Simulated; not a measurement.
# HfO2 (model cell, started as CdI2 type): from the cell to its phonons, part 2 of 3

Aim: the vibrations of HfO2 (model cell, started as CdI2 type), their spectra, and whether the structure is stable.

DFT PBEsol, scalar-relativistic, plane waves, PAW.

So far: Set-up; Rough relaxation; Relaxation. The relaxed cell has a = 3.219, c = 5.135 Å (conventional setting).

The structure was built from a prototype and need not be the compound's stable phase.

## 4. Tight relaxation

Phonons need a cell at rest on their own settings, so the relaxation is repeated with tight tolerances on forces and stress on the k mesh and occupations of the first response run.

Input file input.yaml:

```yaml
crystal:
  lattice:
    - [3.2191591453, 0.0, 0.0]
    - [-1.6095795727, 2.7878735987, 0.0]
    - [0.0, 0.0, 5.1347023804]
  atoms:
    - { symbol: Hf, position: [0.0, 0.0, 0.0] }
    - { symbol: O, position: [0.3333333333, 0.6666666667, 0.1879374088] }
    - { symbol: O, position: [0.6666666667, 0.3333333333, 0.8120625912] }
kpoints:
  mp_grid: { grid: [9, 9, 4] }
hamiltonian:
  xc: pbesol
scf:
  occupations: { method: fixed }
output:
  forces: true
  stress: true
  eigenvalues: true
relax:
  adjacent_minimum: "off"
  f_tol: 0.001
  max_steps: 60
  cell: { stress_tol: 0.01 }
```

The run is started by

```console
$ dft run input.yaml --threads 4 --pin off --max-ram 7168MiB --backend cpu --events-out ev --progress --plain --runs-dir out
```

Numbers of over 12 decimals in the logs are rounded to 6 here.

Output:

```text
[...]
Crystal: 3 atoms, lattice volume = 46.082 Å³
Basis set: ecut = 420 eV, 929 PW (Γ), exchange–correlation on 48×48×72 points (8 copies of the dense FFT grid, shifted against one another)
Bands: 23, of which v1, the nominal top of the filled ones, is band 19 counted from 1 (18 counted from 0)
Symmetry: 12 space group operations
[...]
k-points: 43 of 324
[...]
--- Relaxed structure (10 steps of the walk, 10 accepted, 5 SCFs on fresh bases) ---
[...]
cell:  # Å, volume = 46.8394 Å³
    - [3.219074, 2.8866658023797543e-11, -1.698650572973203e-18]
    - [-1.609537, 2.787799, 0]
    - [-2.7094234073925034e-18, -1.5642863336716386e-18, 5.219378]
  atoms:
    - { symbol: Hf, position: [0, 0, 0.0] }
    - { symbol: O, position: [0.333333, 0.666667, 0.184902] }
    - { symbol: O, position: [0.666667, 0.333333, 0.815098] }
[key lines of the parts left out:]
SCF converged after 7 iterations
Free energy (F): -16724.462842 eV
Fermi energy:    7.933726 eV
P = ⅓ Tr σ = 0.0062 GPa (0.062 kbar)
```

Wall time 12 s (4 threads of Arm Neoverse V1, shared host); peak memory 0.38 GiB; 43 s of CPU time.

Relaxation path:

```
step  energy less that of the first step (eV)  largest force component (eV/Å)  pressure (GPa)  volume (Å³)
   1                                   0.0000                          0.0016            0.02        46.08
   2                                   0.0002                          0.0015            0.00        46.14
   3                                   0.0006                          0.0003            0.01        46.24
   4                                   0.0006                          0.0001            0.00        46.24
  5*                                  -0.0001                          0.0001            0.02        46.24
   6                                   0.0004                          0.0003            0.00        46.39
  7*                                  -0.0002                          0.0003            0.02        46.39
   8                                   0.0003                          0.0003            0.01        46.52
   9                                   0.0005                          0.0001            0.00        46.56
 10*                                  -0.0002                          0.0001            0.01        46.56
  11                                   0.0003                          0.0000            0.01        46.70
  12                                   0.0005                          0.0000            0.00        46.73
 13*                                  -0.0001                          0.0001            0.00        46.73
  14                                   0.0003                          0.0007            0.00        46.84
 15*                                  -0.0002                          0.0007            0.01        46.84
```

Relaxation steps marked * repeat the geometry before them on a plane-wave basis chosen anew for their cell, so energy and pressure can jump there.

Forces are held to the 12 operations that the run works with; a distortion that breaks them can't arise in this run.

```
conventional cell, symmetrised  before  after  change
                         a (Å)   3.219  3.219  -0.0 %
                         b (Å)   3.219  3.219  -0.0 %
                         c (Å)   5.135  5.219  +1.6 %
              volume (Å³/atom)   15.36  15.61  +1.6 %
```

The atoms that moved most (Å, as changes of fractional coordinates times the final cell):

```
atom     dx     dy      dz  length
  O2  0.000  0.000  -0.016   0.016
  O3  0.000  0.000   0.016   0.016
```

The relaxed structure:

```cif
data_structure
_symmetry_space_group_name_H-M 'P 1'
_symmetry_Int_Tables_number 1
_cell_length_a 3.2191
_cell_length_b 3.2191
_cell_length_c 5.2194
_cell_angle_alpha 90.000
_cell_angle_beta 90.000
_cell_angle_gamma 120.000
_cell_volume 46.84
loop_
_atom_site_label
_atom_site_type_symbol
_atom_site_fract_x
_atom_site_fract_y
_atom_site_fract_z
_atom_site_occupancy
Hf1 Hf 0.00000 0.00000 0.00000 1
O2 O 0.33333 0.66667 0.18490 1
O3 O 0.66667 0.33333 0.81510 1
```

Numbers from this step:

- pressure: 0.006180 GPa
- gap on the k-mesh: 4.791 eV
- volume per atom: 15.61 Å³
- direct gap on mesh: 5.036 eV

The largest force component left is 0.65 meV/Å and the pressure is 0.006 GPa, within the tolerances set. The cell now holds 15.61 Å³/atom.

## 5. Modes at Γ

The zone centre comes first: it holds the modes that light can see, as far as symmetry allows. The response to a homogeneous field gives the Born charges and the dielectric tensor, and its change with displacement the Raman tensors.

Input file input.yaml:

```yaml
crystal:
  lattice:
    - [3.2190735056, 0.0, 0.0]
    - [-1.6095367528, 2.7877994325, 0.0]
    - [0.0, 0.0, 5.2193780117]
  atoms:
    - { symbol: Hf, position: [0.0, 0.0, 0.0] }
    - { symbol: O, position: [0.3333333333, 0.6666666667, 0.184901773] }
    - { symbol: O, position: [0.6666666667, 0.3333333333, 0.815098227] }
kpoints:
  mp_grid: { grid: [9, 9, 4] }
hamiltonian:
  xc: pbesol
scf:
  occupations: { method: fixed }
output:
  eigenvalues: true
phonons:
  method: dfpt
  dielectric: true
  rigid_motions: translations
  raman: true
```

Output:

```text
[...]
Crystal: 3 atoms, lattice volume = 46.839 Å³
Basis set: ecut = 420 eV, 941 PW (Γ), exchange–correlation on 48×48×72 points (8 copies of the dense FFT grid, shifted against one another)
Bands: 23, of which v1, the nominal top of the filled ones, is band 19 counted from 1 (18 counted from 0)
Symmetry: 12 space group operations
k-points: 95 of 324 (irreducible under 2 space group operations, time reversal used)
[...]
SCF iter   1: F=—  HF=-16724.486785 eV  |F-HF|=—  |Δ(HF+E_count)|=         —  Δρ=1.55e-2  dr2=9.85e-2  ethr=1.77e-3  ⟨swp⟩=4.3  Hψ=7481  notcnv=0  defer=178
[...]
SCF iter  10: F=-16724.462842 eV  HF=-16724.462842 eV  |F-HF|=2.91e-11  |Δ(HF+E_count)|=  4.44e-10  Δρ=1.93e-7  dr2=2.21e-11  ethr=1.00e-12  ⟨swp⟩=9.0  Hψ=12849  notcnv=0
SCF 1 converged in 10 iterations: F = -16724.462842 eV  dr2 = 2.21e-11
[...]
NSCF: frozen V_eff on 4 k-points
DFPT response loops at Γ: preconditioner auto → none (the input reference at scf.mixing.eps_inf says where Resta's filter doesn't serve); β = 0.50; Broyden in place of MSR1
── the response to a field inside a basis, on 10×10×6 k-points: an SCF that follows is theirs, and a resumed run solves both again ──
Bands: 20, of which v1, the nominal top of the filled ones, is band 19 counted from 1 (18 counted from 0)
k-points: 165 of 600 (irreducible under 4 space group operations)
[...]
Eigensolver: Dense (165 Hₖ)
SCF iter   1: F=—  HF=-16724.467295 eV  |F-HF|=—  |Δ(HF+E_count)|=         —  Δρ=5.88e-4  dr2=2.46e-5  ethr=1.00e-1
[...]
SCF iter   8: F=-16724.467295 eV  HF=-16724.467295 eV  |F-HF|=1.82e-11  |Δ(HF+E_count)|=  5.82e-11  Δρ=1.10e-7  dr2=1.82e-11  ethr=1.00e-12
SCF 1 converged in 8 iterations: F = -16724.467295 eV  dr2 = 1.82e-11
[...]
SCF converged after 10 iterations
Free energy (F): -16724.462842 eV
[...]
Internal energy: -16724.462842 eV  (E = F + TS)
E sigma→0 (E₀):  -16724.462842 eV
Fermi energy:    7.933723 eV
[...]
--- Band table (eV; the first three rows and the last of 95) ---
  k-point 0: bands = [... 15 lower, 4.3700, 7.6144, 7.7312, 7.7312, 13.0966, 13.0966, 13.2059, 15.7550]
  k-point 1: bands = [... 15 lower, 4.5515, 7.3014, 7.7230, 7.7230, 13.0844, 13.0844, 13.5833, 15.8298]
  k-point 2: bands = [... 15 lower, 4.7723, 6.9599, 7.7146, 7.7146, 13.0723, 13.0723, 14.0235, 15.9968]
  k-point 94: bands = [... 15 lower, 5.4421, 6.4490, 6.7286, 7.7866, 13.5522, 13.7965, 14.7790, 16.7440]
--- Phonons (Γ-DFPT): 4 representative perturbations + reference, on 95 of 324 k-points (Σ response iterations 16) ---
  k mesh reduced under 2 symmetry operations, with k and −k counted as one. Each operation leaves every solved perturbation unchanged. A smaller set is not considered because the run solves the response to a homogeneous field
  ASR residual: 8.139e-5 → 0.000e0 eV/Å²; symmetrization residual: 1.796e-5 eV/Å²
  ASR residual per site (eV/Å²): 4.36e-5 8.14e-5 8.14e-5
  Γ frequencies (cm⁻¹): 0.00 0.00 0.00 276.20 276.20 458.74 521.49 521.49 548.80
  ε∞ (high-frequency dielectric tensor):
        4.409219     0.000000     0.000000
        0.000000     4.409219    -0.000000
        0.000000    -0.000000     2.298077
  ε⁰ (static dielectric tensor: ions relaxed, cell fixed):
       23.482043     0.000000     0.000000
        0.000000    23.482043    -0.000000
        0.000000    -0.000000     3.086175
  ε⁰ − ε∞ (ionic part):
       19.072824     0.000000     0.000000
        0.000000    19.072824    -0.000000
        0.000000    -0.000000     0.788098
  softest optical mode at Γ: 276.20 cm⁻¹; the repairs (sum rule, projections) moved no ω² at Γ by more than (2.03 cm⁻¹)²
  Born effective charges Z* (e; rows j = field, columns β = displacement):
    site 0:
         6.13019    0.00000    0.00000
         0.00000    6.13019    0.00000
         0.00000    0.00000    2.06969
    site 1:
        -3.06509    0.00000    0.00000
         0.00000   -3.06509   -0.00000
         0.00000   -0.00000   -1.03484
    site 2:
        -3.06509    0.00000   -0.00000
         0.00000   -3.06509   -0.00000
         0.00000   -0.00000   -1.03484
  Z* charge neutrality: 8.997e-5 e pre-enforcement
  k-mesh period / interband length: 29.0 Å / 1.38 Å = 20.99 at k = (0.0000, 0.0000, 0.0000), direct gap 5.365 eV — 14 or more, which is no proof of convergence
  Raman tensors (in the event stream and the table raman_tensors.tsv): an entry may err by 9.2e-3 Å², one of the second-order susceptibility by 7.5e-21 pm/V (basis, points and sum rule); their sum over the sites missed zero by 4.441e-16 Å² ahead of its enforcement
  optical modes at Γ without the LO–TO term, one row a degenerate level:
      ω (cm⁻¹)  modes    IR ((D/Å)²/amu)  static Raman (Å⁴/amu)  depolarisation
        276.20      2            63.9045                 0.0000               —
        458.74      1             3.6422                 0.0000               —
        521.49      2             0.0000                47.0457           0.750
        548.80      1             0.0000                28.5721           0.001
  optical modes at Γ + LO–TO along q̂ = [1.0000, 0.0000, 0.0000]:
      ω (cm⁻¹)  modes    IR ((D/Å)²/amu)  static Raman (Å⁴/amu)  depolarisation
        276.20      1            31.9523                 0.0000               —
        458.74      1             3.6422                 0.0000               —
        521.49      2             0.0000                47.0457           0.750
        548.80      1             0.0000                28.5721           0.001
        637.39      1            31.9523                 0.0000               —
  optical modes at Γ + LO–TO along q̂ = [0.0000, 1.0000, 0.0000]:
      ω (cm⁻¹)  modes    IR ((D/Å)²/amu)  static Raman (Å⁴/amu)  depolarisation
        276.20      1            31.9523                 0.0000               —
        458.74      1             3.6422                 0.0000               —
        521.49      2             0.0000                47.0457           0.750
        548.80      1             0.0000                28.5721           0.001
        637.39      1            31.9523                 0.0000               —
  optical modes at Γ + LO–TO along q̂ = [0.0000, 0.0000, 1.0000]:
      ω (cm⁻¹)  modes    IR ((D/Å)²/amu)  static Raman (Å⁴/amu)  depolarisation
        276.20      2            63.9045                 0.0000               —
        521.49      2             0.0000                47.0457           0.750
        531.61      1             3.6422                 0.0000               —
        548.80      1             0.0000                28.5721           0.001
```

The job ended after 5.2 min (4 threads; peak memory 2 GiB).

Numbers from this step:

| Property | Result |
| --- | --- |
| sum-rule residual before enforcement | 8.14e-5 eV/Å² |
| miss of the charge sum rule | 9.00e-5 e |
| point group | -3m |
| highest optical mode at the zone centre (no LO-TO term) | 548.8 cm⁻¹ |
| lowest optical zone-centre mode | 276.2 cm⁻¹ |
| mean high-frequency dielectric constant | 3.706 |
| largest Born charge (third of the trace) | 4.777 e |
| mean static dielectric constant | 16.68 |
| top of the zone-centre spectrum with the field | 637.4 cm⁻¹ |

Without the LO-TO term. Patterns of degenerate modes are one choice out of their space. Modes at Γ, with each element's share of the kinetic energy:

```
mode  frequency (cm⁻¹)  symmetry  Hf %  O %
   1               0.0  acoustic    85   15
   2               0.0  acoustic    85   15
   3               0.0  acoustic    85   15
   4             276.2        Eu    15   85
   5             276.2        Eu    15   85
   6             458.7       A2u    15   85
   7             521.5        Eg     0  100
   8             521.5        Eg     0  100
   9             548.8       A1g     0  100
```

Displacements in mode 4 (276.2 cm⁻¹), the largest set to 1:
```
Hf1 -0.18  0.00  0.00
O2   1.00  0.00  0.00
O3   1.00  0.00  0.00
```

Displacements in mode 9 (548.8 cm⁻¹), the largest set to 1:
```
Hf1  0.00  0.00  0.00
O2   0.00  0.00 -1.00
O3   0.00  0.00  1.00
```

Optical modes at the zone centre, without and with the macroscopic field of the longitudinal modes; each column is sorted by frequency, so a row need not hold one and the same mode. Modes with and without the field, by row:

```
rank among optical modes  no field (cm⁻¹)  q along (1, 0, 0) (cm⁻¹)  q along (0, 0, 1) (cm⁻¹)
                       1            276.2                     276.2                     276.2
                       2            276.2                     458.7                     276.2
                       3            458.7                     521.5                     521.5
                       4            521.5                     521.5                     521.5
                       5            521.5                     548.8                     531.6
                       6            548.8                     637.4                     548.8
```

Born charge (rows field, columns displacement) (e), principal values of the symmetric part by kind of site:

```
atom  atoms with these values    low  middle   high   mean
 Hf1                        1   2.07    6.13   6.13   4.78
  O2                        2  -3.07   -3.07  -1.03  -2.39
```

In full for O2:

```
-3.07  0.00  0.00
 0.00 -3.07  0.00
 0.00  0.00 -1.03
```

High-frequency dielectric tensor:

```
4.41 0.00 0.00
0.00 4.41 0.00
0.00 0.00 2.30
```

Static dielectric tensor (ions relaxed, fixed cell):

```
23.48  0.00  0.00
 0.00 23.48  0.00
 0.00  0.00  3.09
```

Transverse modes. Lines of the infrared spectrum (strongest = 100):

```
position (cm⁻¹)  label  relative intensity
            276     Eu                 100
            459    A2u                 5.7
            522     Eg                 0.0
            549    A1g                 0.0
```

Activity x (w_L - w)^4 (n + 1)/w, 532 nm, 300 K; modes without the macroscopic field alone. Lines of the Raman spectrum (strongest = 100):

```
position (cm⁻¹)  label  relative intensity
            276     Eu                 0.0
            459    A2u                 0.0
            522     Eg                 100
            549    A1g                  57
```

Before it was imposed, the acoustic sum rule was missed by 8.1e-5 eV/Å² and the charge sum rule by 9.0e-5 e. Small misses are needed for a sound result but don't prove that mesh and cutoff are converged. The lowest optical mode is real, 276 cm⁻¹.

[end of part 2 of 3]

[Logs are printed without paths, hosts, clocks, repeated set-up lines and the standing remarks that a program may print on its own settings, such as how far it seeks lower states.]

[Hosts, paths, dates, database ids (printed as entryN), source tags and the programs' standing remarks are cut or masked in the printed files.]
